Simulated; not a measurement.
# CdSe (F-43m): Se_i (6-fold void), q = +1, part 2 of 2

Wanted: the geometry of Se_i (6-fold void) at charge +1 in CdSe (F-43m), and the states that it brings. We take a cell of 54 host atoms with 1 Se put in.

Plane-wave PAW DFT, r2SCAN; relaxation and single points of a defect supercell at fixed charge in a uniform background.

So far: The structure; Relaxation, r2SCAN.

## Step 3: Single point on the relaxed structure

Level of this step: plane-wave PAW DFT, r2SCAN; single point of a charged defect supercell on the structure relaxed with r2SCAN.

The relaxed structure is kept and the sampling changed to a 2×2×2 shifted mesh. This run also reports how far each state near the gap is spread, and the spin density at the nuclei.

The sampling is now a 2×2×2 shifted mesh.

Input file qp1_M1.point/input.yaml:

```yaml
crystal:
  checkpoint: "../qp1_M1.relax.run"
  host: checkpoint
total_charge: 1
basis:
  ecutwfc: 500
  xc_grid: 2
hamiltonian:
  xc: r2scan
kpoints:
  mp_grid: { grid: [2, 2, 2], shift: [0.5, 0.5, 0.5] }
magnetization:
  spin_polarized: true
  initial_magnetization: 1
  spin_locking: { lock_magnetization: hard }
scf:
  occupations: { method: fermi_dirac, width: 0.01 }
  max_iter: 100
output:
  forces: true
  eigenvalues: true
  charged_corrections:
    epsilon: 8.42
    static_epsilon: 12.2
    defect_position: [0.708333, 0.208333, 0.875]
  eigenstates: { localisation: true }
  populations: true
  efg: {}
checkpoint:
  read: "../qp1_M1.relax.run"
  write: "../qp1_M1.point.run"
  compress: false
  write_wavefunctions: false
  write_every: 100000
```

Started as:

```sh
$ dft run input.yaml --threads 10 --pin off --max-ram 37683MiB --backend cuda --events-out ev --progress --plain --runs-dir out
```

Numbers of over 12 decimals in the logs are rounded to 6 here.

What it wrote:

```text
[...]
crystal.checkpoint: the structure is that of <dir>, a `relax` run, at its step 15: its result, under r2scan at a charge of 1 e; 55 atoms read, 0 with a starting moment; crystal.structure_sha256 for this input is
Cd: output.efg is read without spin–orbit coupling, which moves field gradients at and beside such atoms by some per cent and up to a factor of two; PAW files take it under magnetization.noncollinear and magnetization.spin_orbit
[...]
GPU FFT provider: cuFFT
GPU libraries: cuBLAS 13.8.2, cuFFT 12.4.0, cuSOLVER 12.3.4
Crystal: 55 atoms, lattice volume = 1557.952 Å³
Basis set: ecut = 500 eV, 39597 PW (Γ), exchange–correlation on 192×192×192 points (8 copies of the dense FFT grid, shifted against one another)
Bands: 593, of which v1, the nominal top of the filled ones, is band 494 counted from 1 (493 counted from 0)
Symmetry: 1 space group operations
[...]
k-points: 4 of 8 (time reversal used)
[...]
Stability of the state it starts from, as read at its close in the collinear treatment: not read, because the mixer in use, unlike msr1, does not test its closes by its own steps (another_mixer); its run was given moments
Starting moments: Σ|m| = 1 μB on 55 of 55 sites; this step starts from the density that it was given
[...]
GPU buffer pool allocated for 884736 grid points (all kernels)
[...]
SCF iter  13: F=-376675.336165 eV  HF=-376675.336165 eV  |F-HF|=3.99e-8  |Δ(HF+E_count)|=   2.96e-8  Δρ=7.66e-7 (↑7.66e-7 ↓7.53e-7)  dr2=2.68e-8  dr2_τ=2.17e-10  dr2_m=6.58e-10  M=1.000 μB ∫|m|=1.190 μB  ethr=7.43e-12  ⟨swp⟩=4.0  Hψ=14248  notcnv=0
SCF 1 converged in 13 iterations: F = -376675.336165 eV  dr2 = 2.68e-8
[...]
this state was not tested for a lower state beside it, because the mixer in use, unlike msr1, does not test its closes by its own steps (another_mixer; see scf.mixing.algorithm and scf.lower_state_search)
SCF converged after 13 iterations
Magnetization: 1.0000 μB (494.0000 up, 493.0000 down)
Absolute magnetization: 1.1578 μB (∫|ρ↑−ρ↓|, with the PAW one-centre terms)
[...]
Per-site moments (μB) at R_I (Å): [(0.000124949, 1.084495), (6.183066494569337e-5, 1.084495), (-2.2510515638099696e-5, 1.088919), [... 52 left out ...]
Free energy (F): -376675.336165 eV
[...]
Internal energy: -376675.336162 eV  (E = F + TS)
E sigma→0 (E₀):  -376675.336164 eV
Entropy (-TS):   -0.000003 eV (-0.000 meV/atom)
Fermi energy:    7.196581 (↑ 7.819343, ↓ 7.196580) eV
[...]
--- Forces (eV/Å), atoms counted from 1 ---
  atom   1  Cd    -0.00314606    -0.02853736    -0.05545004
  atom   2  Se     0.02297962     0.03131914     0.02916884
  [... 22 atoms left out ...]
  atom  25  Cd    -0.02878899    -0.03690374    -0.03027585
  [... 4 atoms left out ...]
  atom  30  Se     0.04417462     0.02132034     0.01806456
  [... 6 atoms left out ...]
  atom  37  Cd    -0.02428588    -0.00718320    -0.00720201
  atom  38  Se     0.07424091     0.07050405    -0.04687623
  [... 3 atoms left out ...]
  atom  42  Se     0.00593377     0.00418471     0.00797797
  atom  43  Cd    -0.03118776     0.05927163     0.01857069
  [... 3 atoms left out ...]
  atom  47  Cd    -0.10335437    -0.02377850    -0.03263718
  atom  48  Se    -0.03759440     0.27492419    -0.18419966
  [... 6 atoms left out ...]
  atom  55  Se    -0.01869541    -0.22905691     0.28484136
  max |Σ_I F_I| component: 1.06e-3 eV/Å
--- PAW observables at the nuclei: V_zz in 10²¹ V/m², potentials from the cell's mean, atoms counted from 1 ---
  atom   1  Cd V_zz =    -1.489257   η = 0.5452   by run symmetry: allowed
            electrostatic potential = -7703.878036 V   contact ρ = 1035219.774346 e/Å³   contact ρ_s (e/Å³): all electrons -0.013675, valence -0.013510
  [... 46 lines on atoms farther from the defect left out ...]
  atom  25  Cd V_zz =    -1.515530   η = 0.2557   by run symmetry: allowed
[...]
atom  30  Se V_zz =    +3.078401   η = 0.2578   by run symmetry: allowed
[...]
atom  37  Cd V_zz =    +1.094665   η = 0.9670   by run symmetry: allowed
[...]
atom  38  Se V_zz =    -3.232357   η = 0.8090   by run symmetry: allowed
[...]
atom  42  Se V_zz =    +3.667045   η = 0.3050   by run symmetry: allowed
[...]
atom  43  Cd V_zz =   +11.021185   η = 0.4118   by run symmetry: allowed
[...]
atom  47  Cd V_zz =   +12.987129   η = 0.0716   by run symmetry: allowed
[...]
atom  48  Se V_zz =   -37.620899   η = 0.9984   by run symmetry: allowed
[...]
atom  55  Se V_zz =   -42.318045   η = 0.8980   by run symmetry: allowed
[...]
--- Charged-cell corrections in eV (Makov–Payne, q = +1.000 e, ε = 8.420 of the electrons, 12.200 with the ions) ---
[...]
E_corr1          = +0.213042  (monopole, q²α_M/2εL)
  F Makov-Payne    = n/a  (the rows are of the electrons' constant alone; dft place-levels tells what screens the charge)
[...]
--- Band table (eV; the first three rows and the last of 8) ---
[...]
[... further k-points left out ...]
--- Löwdin populations: 55 sites ---
  site symbol       q [e]    m [muB]
     0     Cd     18.7272    -0.0003
     1     Se     17.0747     0.0001
  [... 22 atoms left out ...]
    24     Cd     18.7263    -0.0000
  [... 4 atoms left out ...]
    29     Se     17.0668    -0.0016
  [... 6 atoms left out ...]
    36     Cd     18.7295    -0.0005
    37     Se     17.0477     0.0098
  [... 3 atoms left out ...]
    41     Se     17.0335     0.0600
    42     Cd     18.7368    -0.0003
  [... 3 atoms left out ...]
    46     Cd     18.7277    -0.0009
    47     Se     16.4196     0.3511
  [... 6 atoms left out ...]
    54     Se     16.3633     0.4313
  spilling = 0.004835 (of n_electrons = 987.000000)
```

Run time: 31 s. Hardware: 1 × NVIDIA H100 80GB HBM3 with 10 threads of AMD EPYC 7R13 (Zen 3), shared host; peak memory 5.6 GiB.

Under r2SCAN at a 2×2×2 shifted mesh the largest force component on this structure is 0.28 eV/Å, so it isn't at rest in these settings.

From eigenstates.tsv, first k-point; energies on the run's zero. The participation number counts the atoms that a state is spread over, of 55; bands count from 0.

```tsv
spin	band	energy (eV)	occupation	participation	largest share on	share
down	487	6.469	1.00	31.7	Se14	0.07
down	488	6.571	1.00	36.2	Se2	0.05
down	489	6.621	1.00	38.5	Se22	0.04
down	490	6.843	1.00	12.0	Se55	0.20
down	491	6.947	1.00	35.7	Se55	0.07
down	492	6.951	1.00	36.9	Se40	0.04
down	493	7.303	0.00	4.6	Se55	0.35
down	494	8.631	0.00	52.9	Cd47	0.03
down	495	9.736	0.00	45.9	Cd47	0.05
down	496	9.946	0.00	43.1	Cd1	0.05
down	497	10.036	0.00	35.6	Se55	0.05
up	488	6.533	1.00	30.0	Se55	0.08
up	489	6.590	1.00	17.3	Se55	0.15
up	490	6.613	1.00	39.1	Se10	0.04
up	491	6.825	1.00	14.0	Se55	0.16
up	492	6.940	1.00	37.6	Se48	0.04
up	493	6.943	1.00	36.9	Se32	0.04
up	494	8.625	0.00	52.9	Cd47	0.03
up	495	9.729	0.00	45.5	Cd47	0.05
up	496	9.935	0.00	42.8	Cd1	0.05
up	497	9.990	0.00	21.7	Se55	0.12
up	498	10.043	0.00	31.8	Cd11	0.10
```

Under r2SCAN at the first k-point of a 2×2×2 shifted mesh, the highest filled state is spin down, spread over 37 of 55 atoms, and the lowest empty one, 0.35 eV above it, is spin down, spread over 5 of 55 atoms.

Löwdin populations of the atoms near the centre, and their excess over far atoms of the same element, which can also hold differences between inequivalent host sites (the log counts sites from 0):

```tsv
atom	distance from the centre (Å)	electrons	excess
Se55	1.35	16.363	-0.709
Cd37	2.59	18.730	0.001
Se42	2.62	17.033	-0.039
Se38	2.62	17.048	-0.025
Cd47	2.70	18.728	-0.001
Cd43	2.88	18.737	0.008
Se48	3.41	16.420	-0.653
Cd1	4.00	18.727	-0.001
```

The largest moments in the atoms' spheres: Se55 0.22, Se48 0.18, Se42 0.04, Se46 0.03, Se10 0.02, Se6 0.02 μB.

Contact couplings A = (2/3) μ0 ge μB gN μN ρs / (2S h), for each element's most abundant magnetic isotope:

```tsv
atom	isotope	distance from the centre (Å)	contact spin density (e/Å³)	A (MHz)
Cd47	111Cd	2.70	-0.952	134.3
Cd11	111Cd	4.20	-0.566	79.9
Se42	77Se	2.62	0.429	54.5
Cd43	111Cd	2.88	-0.375	52.9
Se48	77Se	3.41	0.381	48.4
Se46	77Se	5.07	0.370	47.0
Se55	77Se	1.35	0.331	42.0
Cd53	111Cd	5.35	-0.296	41.7
Se6	77Se	4.02	0.202	25.6
Se10	77Se	5.97	0.176	22.4
```

## Step 4: What came out

```yaml
charge: +1
total_moment: 1.00 μB, locked in the input
energy_gained_in_the_first_finished_relaxation_of_this_state_as_set_up: 3.01 eV, from the start as set up
largest_displacement_from_the_places_given_at_the_start: 1.35 Å
neighbours_of_se55: Se 2.36, Cd 2.64, Cd 2.95, Cd 3.09, Se 3.16, Se 3.54 Å
highest_filled_state_at_the_first_k_point: spin down, spread over 37 of 55 atoms
lowest_empty_state_at_the_first_k_point: 0.35 eV above it, spin down, spread over 5 of 55 atoms
```

**Reading.** At charge +1 the cell relaxes by 3.01 eV from its start (a figure that depends in part on that start) in its first finished relaxation; after the last one (r2SCAN) atoms stand up to 1.35 Å from the places given at the start; at the first k-point the highest filled state is spread over 37 of 55 atoms and the lowest empty one lies 0.35 eV above it. The energy fell by 3.008 eV from the randomly displaced start; against the sites as typed, Se55 ends farthest off, by 1.35 Å, once the mean shift is taken out. Se55 ends 1.35 Å from where it was put, so the defect's name tells the start alone. Keep in mind: r2SCAN makes the gap too small and tends to spread out bound carriers; spin–orbit coupling, which can matter with heavy atoms, is left out; force components of up to 0.28 eV/Å remain in a run at the final settings.

[Logs are printed without paths, hosts, clocks, repeated set-up lines and the standing remarks that a program may print on its own settings, such as how far it seeks lower states.]

[Hosts, paths, dates, database ids (printed as entryN), source tags and the programs' standing remarks are cut or masked in the printed files.]

[A defect's name tells the site on which it was built; relaxed atoms can leave that site.]

[For some hosts the program warned that the k-mesh of the response run may be too coarse for force constants and the static dielectric constant; such warnings are not shown here.]
